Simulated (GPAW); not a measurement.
# 1 ML Fe on Pt(111), fcc site, 1 substrate layers: a ladder in the plane-wave cutoff, part 2 of 2

Two starts of 1 ML Fe on Pt(111), fcc site, 1 substrate layers are run at each rung of the plane-wave cutoff. Which rung is enough?

GPAW 26.7.0; revPBE; plane waves with GPAW's PAW setups, scalar-relativistic.

So far, largest spin moment in the augmentation sphere (μB): step 2 (rung 1 (250 eV), start ferro +) 3.04; step 4 (rung 2 (325 eV), start ferro +) 3.04; step 5 (rung 2 (325 eV), start antiferro q=(0,1/2,0) +-) 3.02; step 6 (rung 3 (400 eV), start ferro +) 3.05; step 7 (rung 3 (400 eV), start antiferro q=(0,1/2,0) +-) 3.02.

## Step 8: Rung 4 (500 eV), start ferro +

File order1.py:

```python
import json
import numpy as np
from ase import Atoms
from ase.parallel import paropen, parprint
from gpaw import GPAW

atoms = Atoms(['Pt', 'Fe'],
    cell=[[2.773131, 0.0, 0.0],
         [-1.386566, 2.401602, 0.0],
         [0.0, 0.0, 16.107342]],
    scaled_positions=[[0.0, 0.0, 0.434584],
         [0.666667, 0.333333, 0.565416]],
    pbc=True,
    magmoms=[0.0, 2.8])
atoms.calc = GPAW(mode={'name': 'pw', 'ecut': 500},
    xc='revPBE',
    kpts={'size': (12, 12, 1), 'gamma': True},
    occupations={'name': 'fermi-dirac', 'width': 0.05},
    convergence={'density': 1e-05, 'energy': 1e-05},
    maxiter=200,
    symmetry={'tolerance': 1e-4},
    txt='order1.txt')
e = atoms.get_potential_energy(force_consistent=True)
res = {'free_energy': e, 'energy_sigma0': atoms.get_potential_energy(), 'fermi_energy': atoms.calc.get_fermi_level()}
res['moments'] = atoms.get_magnetic_moments().tolist()
res['total'] = atoms.get_magnetic_moment()
parprint('site moments (muB):', np.round(res['moments'], 3))
parprint(f"total moment: {res['total']:.3f} muB")
parprint(f'free energy: {e:.6f} eV')
atoms.calc.write('order1.gpw')
with paropen('results.json', 'w') as f:
    json.dump(res, f)
```

The run is started by

```bash
$ OMP_NUM_THREADS=1 mpirun -n 2 gpaw python order1.py > order1.log
```

Numbers of over 12 decimals in the logs are rounded to 6 here.

Log:

```text
site moments (muB): [0.321 3.048]
total moment: 3.444 muB
free energy: -13.551652 eV

--- order1.txt ---
Input parameters:
  mode=PW(ecut=500),
  convergence={'density': 1e-05, 'energy': 1e-05},
  kpts=MonkhorstPack(size=(12, 12, 1), gamma=True),
  maxiter=200,
  occupations=Occupations(name='fermi-dirac', width=0.05),
  symmetry=Symmetry(tolerance=0.0001),
  xc=XC(name='revPBE')

Diagonalizing LCAO Hamiltonian
[...]
|          7 |        -3.772 |     1.000 |        -2.576 |     1.000 |
|          8 |        -3.248 |     1.000 |        -1.740 |     1.000 |
[...]
|         17 |         4.001 |     0.000 |         4.146 |     0.000 |
|         18 |         5.770 |     0.000 |         5.854 |     0.000 |
|         19 |         6.778 |     0.000 |         7.008 |     0.000 |
|         20 |         9.757 |     0.000 |         9.923 |     0.000 |

No gap
No difference between direct/indirect transitions

[key lines of the parts left out:]
Free energy:     -13.551652
Converged in 18 steps
dipole moment: (-2.555831, -9.462116, 0.024345)  # |e|*Ang
Fermi level: -0.513
```

Elapsed: 13 s, on 2 MPI ranks of AMD EPYC 9R45, shared host; peak memory 0.46 GiB.

This step gave:

* magnetization: 3.444 μB
* final state: ferromagnetic
* largest moment: 3.048 μB

The largest moment is that of rung 3, at 1.4 times its CPU time.

## Step 9: Rung 4 (500 eV), start antiferro q=(0,1/2,0) +-

File order2.py:

```python
import json
import numpy as np
from ase import Atoms
from ase.parallel import paropen, parprint
from gpaw import GPAW

atoms = Atoms(['Pt', 'Pt', 'Fe', 'Fe'],
    cell=[[2.773131, 0.0, 0.0],
         [-2.773132, 4.803204, 0.0],
         [0.0, 0.0, 16.107342]],
    scaled_positions=[[0.0, 0.0, 0.434584],
         [0.0, 0.5, 0.434584],
         [0.666667, 0.1666665, 0.565416],
         [0.666667, 0.6666665, 0.565416]],
    pbc=True,
    magmoms=[0.0, 0.0, 2.8, -2.8])
atoms.calc = GPAW(mode={'name': 'pw', 'ecut': 500},
    xc='revPBE',
    kpts={'size': (12, 6, 1), 'gamma': True},
    occupations={'name': 'fermi-dirac', 'width': 0.05},
    convergence={'density': 1e-05, 'energy': 1e-05},
    maxiter=200,
    symmetry={'tolerance': 1e-4},
    txt='order2.txt')
e = atoms.get_potential_energy(force_consistent=True)
res = {'free_energy': e, 'energy_sigma0': atoms.get_potential_energy(), 'fermi_energy': atoms.calc.get_fermi_level()}
res['moments'] = atoms.get_magnetic_moments().tolist()
res['total'] = atoms.get_magnetic_moment()
parprint('site moments (muB):', np.round(res['moments'], 3))
parprint(f"total moment: {res['total']:.3f} muB")
parprint(f'free energy: {e:.6f} eV')
atoms.calc.write('order2.gpw')
with paropen('results.json', 'w') as f:
    json.dump(res, f)
```

The run is started by

```bash
$ OMP_NUM_THREADS=1 mpirun -n 2 gpaw python order2.py > order2.log
```

Log:

```text
site moments (muB): [ 0.078 -0.078  3.022 -3.022]
total moment: 0.000 muB
free energy: -26.726877 eV

--- order2.txt ---
Input parameters:
  mode=PW(ecut=500),
  convergence={'density': 1e-05, 'energy': 1e-05},
  kpts=MonkhorstPack(size=(12, 6, 1), gamma=True),
  maxiter=200,
  occupations=Occupations(name='fermi-dirac', width=0.05),
  symmetry=Symmetry(tolerance=0.0001),
  xc=XC(name='revPBE')

[...]
|         18 |        -2.551 |     1.000 |        -2.551 |     1.000 |
|         19 |        -2.063 |     1.000 |        -2.063 |     1.000 |
[...]
|         29 |         0.711 |     0.000 |         0.711 |     0.000 |
|         30 |         1.982 |     0.000 |         1.982 |     0.000 |
|         31 |         3.785 |     0.000 |         3.785 |     0.000 |
|         32 |         4.095 |     0.000 |         4.095 |     0.000 |

No gap
No difference between direct/indirect transitions

[key lines of the parts left out:]
Free energy:     -26.726877
Converged in 22 steps
dipole moment: (-5.111919, -18.896944, 0.050125)  # |e|*Ang
Fermi level: -0.480
```

Run time: 89 s. Hardware: 2 MPI ranks; peak memory 0.79 GiB.

Read from the output:

| Quantity | Value |
| --- | --- |
| magnetization | 0 μB |
| final state | antiferromagnetic |
| largest moment | 3.022 μB |

This start lies +188.2 meV a seeded atom from the first, a change of +1.6 meV since rung 3; its largest moment is 3.02 μB.

## Step 10: Rung 5 (650 eV), start ferro +

order1.py is the script of step 8 with these lines changed:

```diff
@@ -14,3 +14,3 @@
     magmoms=[0.0, 2.8])
-atoms.calc = GPAW(mode={'name': 'pw', 'ecut': 500},
+atoms.calc = GPAW(mode={'name': 'pw', 'ecut': 650},
     xc='revPBE',
```

The run is started by

```bash
$ OMP_NUM_THREADS=1 mpirun -n 2 gpaw python order1.py > order1.log
```

Log:

```text
site moments (muB): [0.321 3.048]
total moment: 3.444 muB
free energy: -13.565855 eV

--- order1.txt ---
Input parameters:
  mode=PW(ecut=650),
  convergence={'density': 1e-05, 'energy': 1e-05},
  kpts=MonkhorstPack(size=(12, 12, 1), gamma=True),
  maxiter=200,
  occupations=Occupations(name='fermi-dirac', width=0.05),
  symmetry=Symmetry(tolerance=0.0001),
  xc=XC(name='revPBE')

Diagonalizing LCAO Hamiltonian
[...]
|          7 |        -3.772 |     1.000 |        -2.577 |     1.000 |
|          8 |        -3.249 |     1.000 |        -1.741 |     1.000 |
[...]
|         17 |         4.006 |     0.000 |         4.150 |     0.000 |
|         18 |         5.796 |     0.000 |         5.878 |     0.000 |
|         19 |         6.788 |     0.000 |         7.022 |     0.000 |
|         20 |         9.768 |     0.000 |         9.933 |     0.000 |

No gap
No difference between direct/indirect transitions

[key lines of the parts left out:]
Free energy:     -13.565855
Converged in 18 steps
dipole moment: (-2.562615, -9.458398, 0.024348)  # |e|*Ang
Fermi level: -0.513
```

The job ended after 23 s (2 MPI ranks; peak memory 0.53 GiB).

This step gave:

- magnetization: 3.444 μB
- final state: ferromagnetic
- largest moment: 3.048 μB

The largest moment is that of rung 4, at 1.8 times its CPU time.

## Step 11: Rung 5 (650 eV), start antiferro q=(0,1/2,0) +-

order2.py is the script of step 9 with these lines changed:

```diff
@@ -16,3 +16,3 @@
     magmoms=[0.0, 0.0, 2.8, -2.8])
-atoms.calc = GPAW(mode={'name': 'pw', 'ecut': 500},
+atoms.calc = GPAW(mode={'name': 'pw', 'ecut': 650},
     xc='revPBE',
```

The run is started by

```bash
$ OMP_NUM_THREADS=1 mpirun -n 2 gpaw python order2.py > order2.log
```

Log:

```text
site moments (muB): [ 0.078 -0.078  3.022 -3.022]
total moment: 0.000 muB
free energy: -26.754973 eV

--- order2.txt ---
Input parameters:
  mode=PW(ecut=650),
  convergence={'density': 1e-05, 'energy': 1e-05},
  kpts=MonkhorstPack(size=(12, 6, 1), gamma=True),
  maxiter=200,
  occupations=Occupations(name='fermi-dirac', width=0.05),
  symmetry=Symmetry(tolerance=0.0001),
  xc=XC(name='revPBE')

[...]
|         18 |        -2.551 |     1.000 |        -2.551 |     1.000 |
|         19 |        -2.063 |     1.000 |        -2.063 |     1.000 |
[...]
|         29 |         0.710 |     0.000 |         0.710 |     0.000 |
|         30 |         1.982 |     0.000 |         1.982 |     0.000 |
|         31 |         3.797 |     0.000 |         3.797 |     0.000 |
|         32 |         4.100 |     0.000 |         4.100 |     0.000 |

No gap
No difference between direct/indirect transitions

[key lines of the parts left out:]
Free energy:     -26.754973
Converged in 26 steps
dipole moment: (-5.124841, -18.890536, 0.050153)  # |e|*Ang
Fermi level: -0.480
```

Run time: 2.8 min. Hardware: 2 MPI ranks; peak memory 1 GiB.

Numbers from this step:

```yaml
magnetization: 0 μB
final_state: antiferromagnetic
largest_moment: 3.022 μB
```

This start lies +188.4 meV a seeded atom from the first, a change of +0.2 meV since rung 4; its largest moment is 3.02 μB.

## Step 12: Rung 6 (800 eV), start ferro +

order1.py is the script of step 10 with these lines changed:

```diff
@@ -14,3 +14,3 @@
     magmoms=[0.0, 2.8])
-atoms.calc = GPAW(mode={'name': 'pw', 'ecut': 650},
+atoms.calc = GPAW(mode={'name': 'pw', 'ecut': 800},
     xc='revPBE',
```

The run is started by

```bash
$ OMP_NUM_THREADS=1 mpirun -n 2 gpaw python order1.py > order1.log
```

Log:

```text
site moments (muB): [0.321 3.049]
total moment: 3.444 muB
free energy: -13.587691 eV

--- order1.txt ---
Input parameters:
  mode=PW(ecut=800),
  convergence={'density': 1e-05, 'energy': 1e-05},
  kpts=MonkhorstPack(size=(12, 12, 1), gamma=True),
  maxiter=200,
  occupations=Occupations(name='fermi-dirac', width=0.05),
  symmetry=Symmetry(tolerance=0.0001),
  xc=XC(name='revPBE')

Diagonalizing LCAO Hamiltonian
[...]
|          7 |        -3.773 |     1.000 |        -2.576 |     1.000 |
|          8 |        -3.249 |     1.000 |        -1.740 |     1.000 |
[...]
|         17 |         4.007 |     0.000 |         4.150 |     0.000 |
|         18 |         5.822 |     0.000 |         5.910 |     0.000 |
|         19 |         6.785 |     0.000 |         7.025 |     0.000 |
|         20 |         9.777 |     0.000 |         9.943 |     0.000 |

No gap
No difference between direct/indirect transitions

[key lines of the parts left out:]
Free energy:     -13.587691
Converged in 18 steps
dipole moment: (-2.566418, -9.456240, 0.024388)  # |e|*Ang
Fermi level: -0.513
```

Run time: 22 s. Hardware: 2 MPI ranks; peak memory 0.62 GiB; 44 s of CPU time.

Numbers from this step:

```yaml
magnetization: 3.444 μB
final_state: ferromagnetic
largest_moment: 3.049 μB
```

The largest moment is that of rung 5, at 0.96 times its CPU time.

## Step 13: Rung 6 (800 eV), start antiferro q=(0,1/2,0) +-

order2.py is the script of step 11 with these lines changed:

```diff
@@ -16,3 +16,3 @@
     magmoms=[0.0, 0.0, 2.8, -2.8])
-atoms.calc = GPAW(mode={'name': 'pw', 'ecut': 650},
+atoms.calc = GPAW(mode={'name': 'pw', 'ecut': 800},
     xc='revPBE',
```

The run is started by

```bash
$ OMP_NUM_THREADS=1 mpirun -n 2 gpaw python order2.py > order2.log
```

Log:

```text
site moments (muB): [ 0.078 -0.078  3.023 -3.023]
total moment: -0.000 muB
free energy: -26.798421 eV

--- order2.txt ---
Input parameters:
  mode=PW(ecut=800),
  convergence={'density': 1e-05, 'energy': 1e-05},
  kpts=MonkhorstPack(size=(12, 6, 1), gamma=True),
  maxiter=200,
  occupations=Occupations(name='fermi-dirac', width=0.05),
  symmetry=Symmetry(tolerance=0.0001),
  xc=XC(name='revPBE')

[...]
|         18 |        -2.551 |     1.000 |        -2.551 |     1.000 |
|         19 |        -2.064 |     1.000 |        -2.064 |     1.000 |
[...]
|         29 |         0.710 |     0.000 |         0.710 |     0.000 |
|         30 |         1.982 |     0.000 |         1.982 |     0.000 |
|         31 |         3.800 |     0.000 |         3.800 |     0.000 |
|         32 |         4.102 |     0.000 |         4.102 |     0.000 |

No gap
No difference between direct/indirect transitions

[key lines of the parts left out:]
Free energy:     -26.798421
Converged in 22 steps
dipole moment: (-5.133017, -18.885248, 0.050220)  # |e|*Ang
Fermi level: -0.480
```

Wall time 3.1 min (2 MPI ranks); peak memory 1.3 GiB.

Read from the output:

* magnetization: 0 μB
* final state: antiferromagnetic
* largest moment: 3.023 μB

This start lies +188.5 meV a seeded atom from the first, a change of +0.1 meV since rung 5; its largest moment is 3.02 μB.

## Step 14: Side by side

Ladder, by row:

| rung | cutoff (eV) | state from the first start | state from the second start | second less first (meV a seeded atom) | moment, first (μB) | moment, second (μB) | CPU time (s) |
| --- | --- | --- | --- | --- | --- | --- | --- |
| 1 | 250 | ferromagnetic | antiferromagnetic | 186.4 | 3.038 | 3.015 | 102.4 |
| 2 | 325 | ferromagnetic | antiferromagnetic | 186.4 | 3.042 | 3.018 | 99.7 |
| 3 | 400 | ferromagnetic | antiferromagnetic | 186.6 | 3.045 | 3.02 | 192.1 |
| 4 | 500 | ferromagnetic | antiferromagnetic | 188.2 | 3.048 | 3.022 | 202 |
| 5 | 650 | ferromagnetic | antiferromagnetic | 188.4 | 3.048 | 3.022 | 384.3 |
| 6 | 800 | ferromagnetic | antiferromagnetic | 188.5 | 3.049 | 3.023 | 410.5 |

## Step 15: Results

```json
{
  "range of the moment in the table, first start": "3.04 to 3.05 μB",
  "range of CPU time": "100 s to 6.8 min",
  "range of the energy difference": "186 to 188 meV a seeded atom",
  "first rung from which all stay within 9.4 meV of the last": "1"
}
```

From rung 1 on the result stays within 2.0 meV of the last rung, inside the margin of 9.4 meV set for it, at 25 % of the last rung's cost. The first start ends lower on every rung of the table; whether functional and cell give the true order is another question.

[Logs and program files are shortened in this print: banners, set-up blocks, solver, clock and traceback lines can be left out without a mark of their own.]

[Logs are printed without paths, hosts, clocks, repeated set-up lines and the standing remarks that a program may print on its own settings, such as how far it seeks lower states.]

[Hosts, paths, dates, database ids (printed as entryN), source tags and the programs' standing remarks are cut or masked in the printed files.]

[Where a cell is said to come from a database of computed structures, the database is the Materials Project.]
